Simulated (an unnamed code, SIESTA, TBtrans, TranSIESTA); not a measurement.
# Green-function transport: 2 Ag atoms in an Au chain (relaxed at zero bias, lead layers held)

Which level of theory is enough for the transmission of 2 Ag atoms in an Au chain (relaxed at zero bias, lead layers held)? The current runs along the third cell vector; the first and last atoms are layers of the leads.

Main program and level: SIESTA 5.4.2, the unnamed code, TranSIESTA 5.4.2 and TBtrans 5.4.2; PBE, numerical atomic orbitals (DZP), PseudoDojo norm-conserving files converted to PSML; other levels are named step by step, in the first sound run; inputs show where later runs differ.

Report form: the programs' logs are mostly left out.

**1. Set-up**

The cell holds 12 atoms: 10 Au and 2 Ag. Cell: a = 9.000 Å, b = 9.000 Å, c = 31.210 Å, α = 90.0°, β = 90.0°, γ = 90.0°. Regions: left electrode layer, 3 atoms (3 Au); scattering region, 6 atoms (4 Au and 2 Ag); right electrode layer, 3 atoms (3 Au). Vacuum lies along a and b. The structure's axis is c.

Structure file:

```cif
data_structure
_symmetry_space_group_name_H-M 'P 1'
_symmetry_Int_Tables_number 1
_cell_length_a 9.0000
_cell_length_b 9.0000
_cell_length_c 31.2102
_cell_angle_alpha 90.000
_cell_angle_beta 90.000
_cell_angle_gamma 90.000
_cell_volume 2528.03
loop_
_atom_site_label
_atom_site_type_symbol
_atom_site_fract_x
_atom_site_fract_y
_atom_site_fract_z
_atom_site_occupancy
Au1 Au 0.50000 0.50000 0.04165 1
Au2 Au 0.50000 0.50000 0.12496 1
Au3 Au 0.50000 0.50000 0.20827 1
Au4 Au 0.50000 0.50000 0.29157 1
Au5 Au 0.50000 0.50000 0.37488 1
Ag6 Ag 0.50000 0.50000 0.45739 1
Ag7 Ag 0.50000 0.50000 0.54261 1
Au8 Au 0.50000 0.50000 0.62512 1
Au9 Au 0.50000 0.50000 0.70843 1
Au10 Au 0.50000 0.50000 0.79173 1
Au11 Au 0.50000 0.50000 0.87504 1
Au12 Au 0.50000 0.50000 0.95835 1
```

**2. Relaxation with the leads held**

The cell was put together by a script, and a conductance hangs on how the channel binds, so the channel relaxes first, in a cell of fixed length. The input lists the atoms that are held; the electrode layers are among them, since they must match the electrode run.

Input file RELAX.fdf:

```
SystemLabel RELAX
NumberOfAtoms 12
NumberOfSpecies 2
%block ChemicalSpeciesLabel
  1 79 Au
  2 47 Ag
%endblock ChemicalSpeciesLabel
LatticeConstant 1.0 Ang
%block LatticeVectors
  9.000000 0.000000 0.000000
  0.000000 9.000000 0.000000
  0.000000 0.000000 31.210200
%endblock LatticeVectors
AtomicCoordinatesFormat Ang
%block AtomicCoordinatesAndAtomicSpecies
  4.500000 4.500000 1.300000 1
  4.500000 4.500000 3.900000 1
  4.500000 4.500000 6.500000 1
  4.500000 4.500000 9.100000 1
  4.500000 4.500000 11.700000 1
  4.500000 4.500000 14.275100 2
  4.500000 4.500000 16.935100 2
  4.500000 4.500000 19.510200 1
  4.500000 4.500000 22.110200 1
  4.500000 4.500000 24.710200 1
  4.500000 4.500000 27.310200 1
  4.500000 4.500000 29.910200 1
%endblock AtomicCoordinatesAndAtomicSpecies
XC.Functional GGA
XC.Authors PBE
PAO.BasisSize DZP
PAO.EnergyShift 0.01 Ry
PAO.SplitNorm 0.15
Mesh.Cutoff 300 Ry
ElectronicTemperature 800 K
Spin non-polarized
MaxSCFIterations 100
SCF.MustConverge false
SCF.DM.Tolerance 0.0002
SCF.H.Tolerance 0.002 eV
SCF.Mixer.Method Pulay
SCF.Mixer.Weight 0.1
SCF.Mixer.History 10
WriteMullikenPop 1
%block kgrid.MonkhorstPack
  1 0 0 0.0
  0 1 0 0.0
  0 0 3 0.0
%endblock kgrid.MonkhorstPack
MD.TypeOfRun Broyden
MD.Steps 40
MD.MaxForceTol 0.05 eV/Ang
MD.MaxDispl 0.15 Ang
Geometry.Must.Converge false
WriteForces true
WriteMDXmol true
%block Geometry.Constraints
  atom [1 -- 3]
  atom [10 -- 12]
%endblock Geometry.Constraints
```

On the command line:

```console
OMP_NUM_THREADS=1 mpirun -n 4 siesta RELAX.fdf > relax.out
```

Step by step:

```
step  energy less that of the first step (eV)
   1                                   0.0000
   2                                  -0.0031
```

The atoms that moved most (Å):

```
atom     dx     dy      dz  length
 Ag7  0.000  0.000  -0.016   0.016
 Ag6  0.000  0.000   0.016   0.016
 Au5  0.000  0.000  -0.007   0.007
 Au8  0.000  0.000   0.007   0.007
 Au4  0.000  0.000  -0.005   0.005
 Au9  0.000  0.000   0.005   0.005
```

The relaxed structure:

```cif
data_structure
_symmetry_space_group_name_H-M 'P 1'
_symmetry_Int_Tables_number 1
_cell_length_a 9.0000
_cell_length_b 9.0000
_cell_length_c 31.2102
_cell_angle_alpha 90.000
_cell_angle_beta 90.000
_cell_angle_gamma 90.000
_cell_volume 2528.03
loop_
_atom_site_label
_atom_site_type_symbol
_atom_site_fract_x
_atom_site_fract_y
_atom_site_fract_z
_atom_site_occupancy
Au1 Au 0.50000 0.50000 0.04165 1
Au2 Au 0.50000 0.50000 0.12496 1
Au3 Au 0.50000 0.50000 0.20827 1
Au4 Au 0.50000 0.50000 0.29140 1
Au5 Au 0.50000 0.50000 0.37465 1
Ag6 Ag 0.50000 0.50000 0.45788 1
Ag7 Ag 0.50000 0.50000 0.54212 1
Au8 Au 0.50000 0.50000 0.62535 1
Au9 Au 0.50000 0.50000 0.70860 1
Au10 Au 0.50000 0.50000 0.79173 1
Au11 Au 0.50000 0.50000 0.87504 1
Au12 Au 0.50000 0.50000 0.95835 1
```

Numbers from this step:

| Quantity | Value |
| --- | --- |
| free energy | -48718.8850 eV |
| Fermi energy | -5.032 eV |
| orbitals | 228 |
| largest force component on a free atom | 0.03337 eV/Å |
| geometry steps | 3 |

The path lists 2 of the run's 3 geometries; the energy of the last one is missing from the table. From the first geometry to the last the energy changes by -0.00508 eV.

**3. The same cell by plane waves**

This step: PBE, plane waves with PAW; transmission by layers (unnamed code).

Plane waves have no basis tied to the atoms, so this run checks the orbital bases from outside. It uses PAW potentials and a periodic cell whose end atoms stand for the leads. Level: PBE, plane waves with PAW; transmission by layers.

Input file input.yaml:

```yaml
crystal:
  lattice:
    - [9.0, 0.0, 0.0]
    - [0.0, 9.0, 0.0]
    - [0.0, 0.0, 31.2102]
  atoms:
    - { symbol: Au, position: [0.5000000001, 0.5000000001, 0.0416530493] }
    - { symbol: Au, position: [0.5000000001, 0.5000000001, 0.124959148] }
    - { symbol: Au, position: [0.5000000001, 0.5000000001, 0.2082652467] }
    - { symbol: Au, position: [0.5000000001, 0.5000000001, 0.2914025853] }
    - { symbol: Au, position: [0.5000000001, 0.5000000001, 0.3746477636] }
    - { symbol: Ag, position: [0.5000000001, 0.5000000001, 0.4578834662] }
    - { symbol: Ag, position: [0.5000000001, 0.5000000001, 0.5421165182] }
    - { symbol: Au, position: [0.5000000001, 0.5000000001, 0.625352223] }
    - { symbol: Au, position: [0.5000000001, 0.5000000001, 0.7085974015] }
    - { symbol: Au, position: [0.5000000001, 0.5000000001, 0.7917347535] }
    - { symbol: Au, position: [0.5000000001, 0.5000000001, 0.8750408522] }
    - { symbol: Au, position: [0.5000000001, 0.5000000001, 0.9583469509] }
kpoints:
  mp_grid: { grid: [1, 1, 3] }
hamiltonian:
  xc: pbe
scf:
  occupations: { method: fermi_dirac, width: 0.05 }
output:
  transmission:
    leads: [[0, 1]]
    e_range: [-2.0, 2.0]
    de: 0.05
    kmesh: [1, 1]
    reduced_basis: true
  write_potential: true
  write_density: true
  volumetric_format: npy
```

On the command line:

```console
dft run input.yaml --threads 4 --pin off --max-ram 7168MiB --backend cpu --events-out ev --progress --plain --runs-dir out
```

The job ended after 56 s (4 threads; peak memory 3.3 GiB).

This step gave:

```yaml
free_energy: -146656.9571 eV
transmission_at_the_fermi_level: 0.9756
```

One spin. Table of transmission by energy, zero at the Fermi level:

```
energy (eV)  transmission
      -2.00          1.15
      -1.90         0.990
      -1.80         0.850
      -1.70         0.731
      -1.55         0.590
      -1.45         0.516
      -1.35         0.452
      -1.25         0.397
      -1.15         0.346
      -1.05         0.320
      -0.95         0.805
      -0.90         0.781
      -0.80         0.659
      -0.70         0.634
      -0.60         0.695
      -0.50         0.793
      -0.40         0.881
      -0.25         0.965
      -0.15         0.977
      -0.05         0.970
       0.00         0.976
       0.05         0.985
       0.15         0.997
       0.20         1.000
       0.25         1.000
       0.40         0.988
       0.50         0.973
       0.60         0.957
       0.70         0.940
       0.80         0.925
       0.90         0.911
       1.05         0.895
       1.15         0.887
       1.25         0.881
       1.35         0.878
       1.45         0.875
       1.55         0.875
       1.70         0.875
       1.80         0.877
       1.90         0.879
       2.00         0.882
```

One spin. Open channels of the lead against energy, zero at the Fermi level:

energy (eV), open channels of the lead and a bar from the least value:
```
   -2.000       3.00 ############
   -1.800       3.00 ############
   -1.600       3.00 ############
   -1.400       3.00 ############
   -1.200       5.00 ########################
   -1.000       6.00 ##############################
   -0.800       4.00 ##################
   -0.600       4.00 ##################
   -0.400       4.00 ##################
   -0.200       4.00 ##################
    0.000       1.00 
    0.200       1.00 
    0.400       1.00 
    0.600       1.00 
    0.800       1.00 
    1.000       1.00 
    1.200       1.00 
    1.400       1.00 
    1.600       1.00 
    1.800       1.00 
    2.000       1.00
```

The transmission at the Fermi level is 0.976.

The transmission at the Fermi level comes to 0.976.

**4. The electrode**

This step: PBE, numerical atomic orbitals (DZP), PseudoDojo norm-conserving files converted to PSML; periodic bulk run (SIESTA 5.4.2).

System of this step: principal layer of the lead. The cell holds 3 atoms: 3 Au. Its edges and angles: a = 9.000 Å, b = 9.000 Å, c = 7.800 Å, α = 90.0°, β = 90.0°, γ = 90.0°. Vacuum lies along a and b. The structure's axis is c.

The half-infinite leads enter through self-energies, which come from the Hamiltonian of one bulk principal layer. This run also gives the lead's Fermi level, to which the junction is matched.

Input file ELEC.fdf:

```
SystemLabel ELEC
NumberOfAtoms 3
NumberOfSpecies 2
%block ChemicalSpeciesLabel
  1 79 Au
  2 47 Ag
%endblock ChemicalSpeciesLabel
LatticeConstant 1.0 Ang
%block LatticeVectors
  9.000000 0.000000 0.000000
  0.000000 9.000000 0.000000
  0.000000 0.000000 7.800000
%endblock LatticeVectors
AtomicCoordinatesFormat Ang
%block AtomicCoordinatesAndAtomicSpecies
  4.500000 4.500000 1.300000 1
  4.500000 4.500000 3.900000 1
  4.500000 4.500000 6.500000 1
%endblock AtomicCoordinatesAndAtomicSpecies
XC.Functional GGA
XC.Authors PBE
PAO.BasisSize DZP
PAO.EnergyShift 0.01 Ry
PAO.SplitNorm 0.15
Mesh.Cutoff 300 Ry
ElectronicTemperature 300 K
Spin non-polarized
MaxSCFIterations 200
SCF.MustConverge true
SCF.DM.Tolerance 0.0001
SCF.H.Tolerance 0.001 eV
SCF.Mixer.Method Pulay
SCF.Mixer.Weight 0.1
SCF.Mixer.History 10
WriteMullikenPop 1
%block kgrid.MonkhorstPack
  1 0 0 0.0
  0 1 0 0.0
  0 0 40 0.0
%endblock kgrid.MonkhorstPack
Diag.ParallelOverK true
TS.HS.Save true
TS.DE.Save true
```

On the command line:

```console
OMP_NUM_THREADS=1 mpirun -n 4 siesta ELEC.fdf > dzp.lead.out
```

Numbers from this step:

```yaml
free_energy: -12086.7071 eV
fermi_energy: -5.226 eV
orbitals: 57
largest_coupling_past_the_next_principal_layer: 0 eV
```

SIESTA lists orbital radii in bohr. The longest on the lead's atoms, 6.13 bohr, is 3.24 Å, so two such orbitals overlap up to 6.49 Å; the nearest atoms of layers two apart are 10.40 Å apart. The projectors of the pseudopotentials let the Hamiltonian reach a little farther than the overlap.

The open system couples each principal layer to its neighbours alone. The stored Hamiltonian has no element past the next layer.

**5. The junction at zero bias, case PBE, DZP**

This step: PBE, numerical atomic orbitals (DZP), PseudoDojo norm-conserving files converted to PSML; open system by non-equilibrium Green functions (TranSIESTA 5.4.2).

System of this step: 2 Ag atoms in an Au chain as built, then relaxed. The cell holds 12 atoms: 10 Au and 2 Ag. Its edges and angles: a = 9.000 Å, b = 9.000 Å, c = 31.210 Å, α = 90.0°, β = 90.0°, γ = 90.0°. Regions: left electrode layer, 3 atoms (3 Au); scattering region, 6 atoms (4 Au and 2 Ag); right electrode layer, 3 atoms (3 Au). Vacuum lies along a and b. The structure's axis is c.

The scattering region is made self-consistent with the leads attached; the density comes from a contour in the complex plane, and the charge is free to flow in or out.

Input file DEV.fdf:

```
SystemLabel DEV
NumberOfAtoms 12
NumberOfSpecies 2
%block ChemicalSpeciesLabel
  1 79 Au
  2 47 Ag
%endblock ChemicalSpeciesLabel
LatticeConstant 1.0 Ang
%block LatticeVectors
  9.000000 0.000000 0.000000
  0.000000 9.000000 0.000000
  0.000000 0.000000 31.210200
%endblock LatticeVectors
AtomicCoordinatesFormat Ang
%block AtomicCoordinatesAndAtomicSpecies
  4.500000 4.500000 1.300000 1
  4.500000 4.500000 3.900000 1
  4.500000 4.500000 6.500000 1
  4.500000 4.500000 9.094733 1
  4.500000 4.500000 11.692832 1
  4.500000 4.500000 14.290635 2
  4.500000 4.500000 16.919565 2
  4.500000 4.500000 19.517368 1
  4.500000 4.500000 22.115467 1
  4.500000 4.500000 24.710200 1
  4.500000 4.500000 27.310200 1
  4.500000 4.500000 29.910200 1
%endblock AtomicCoordinatesAndAtomicSpecies
XC.Functional GGA
XC.Authors PBE
PAO.BasisSize DZP
PAO.EnergyShift 0.01 Ry
PAO.SplitNorm 0.15
Mesh.Cutoff 300 Ry
ElectronicTemperature 300 K
Spin non-polarized
MaxSCFIterations 200
SCF.MustConverge true
SCF.DM.Tolerance 0.002
SCF.H.Tolerance 0.03 eV
TS.SCF.DM.Tolerance 0.0001
TS.SCF.H.Tolerance 2.205e-04 Ry
SCF.Mixer.Method Pulay
SCF.Mixer.Weight 0.1
SCF.Mixer.History 10
WriteMullikenPop 1
%block kgrid.MonkhorstPack
  1 0 0 0.0
  0 1 0 0.0
  0 0 5 0.0
%endblock kgrid.MonkhorstPack
%block TS.Elecs
  Left
  Right
%endblock TS.Elecs
%block TS.Elec.Left
  HS ELEC.TSHS
  DM-init bulk
  chemical-potential Left
  semi-inf-direction -A3
  electrode-position 1
  bulk true
  Eta 0.0001 eV
  Out-of-core true
  tbt.Out-of-core false
%endblock TS.Elec.Left
%block TS.Elec.Right
  HS ELEC.TSHS
  DM-init bulk
  chemical-potential Right
  semi-inf-direction +A3
  electrode-position end -1
  bulk true
  Eta 0.0001 eV
  Out-of-core true
  tbt.Out-of-core false
%endblock TS.Elec.Right
%block TS.ChemPots
  Left
  Right
%endblock TS.ChemPots
%block TS.ChemPot.Left
  mu V/2
  contour.eq
    begin
      C-Left
      T-Left
    end
%endblock TS.ChemPot.Left
%block TS.Contour.C-Left
  part circle
  from -130.0 eV + V/2 to -10 kT + V/2
  points 40
  method g-legendre
%endblock TS.Contour.C-Left
%block TS.Contour.T-Left
  part tail
  from prev to inf
  points 10
  method g-fermi
%endblock TS.Contour.T-Left
%block TS.ChemPot.Right
  mu -V/2
  contour.eq
    begin
      C-Right
      T-Right
    end
%endblock TS.ChemPot.Right
%block TS.Contour.C-Right
  part circle
  from -130.0 eV - V/2 to -10 kT - V/2
  points 40
  method g-legendre
%endblock TS.Contour.C-Right
%block TS.Contour.T-Right
  part tail
  from prev to inf
  points 10
  method g-fermi
%endblock TS.Contour.T-Right
TS.Elecs.Neglect.Principal true
TS.Contours.Eq.Pole 2.5 eV
%block TS.Contours.nEq
  neq
%endblock TS.Contours.nEq
%block TS.Contour.nEq.neq
  part line
  from -|V|/2 - 5 kT to |V|/2 + 5 kT
  delta 0.02 eV
  method mid-rule
%endblock TS.Contour.nEq.neq
SaveElectrostaticPotential true
DM.UseSaveDM true
SolutionMethod transiesta
TS.Voltage 0 eV
TS.SCF.dQ.Converge false
TS.Contours.nEq.Eta 0.005 eV
```

On the command line:

```console
OMP_NUM_THREADS=1 mpirun -n 4 siesta DEV.fdf > dzp.scf0.out
```

This step gave:

| Property | Result |
| --- | --- |
| orbitals | 228 |
| excess charge of the open region | -0.018 e |

The open region is not held to a fixed charge; it ends 0.018 electron under neutrality, which is small.

(Continued in part 2 of 3.)

[Logs are printed without paths, hosts, clocks, repeated set-up lines and the standing remarks that a program may print on its own settings, such as how far it seeks lower states.]

[Hosts, paths, dates, database ids (printed as entryN), source tags and the programs' standing remarks are cut or masked in the printed files.]
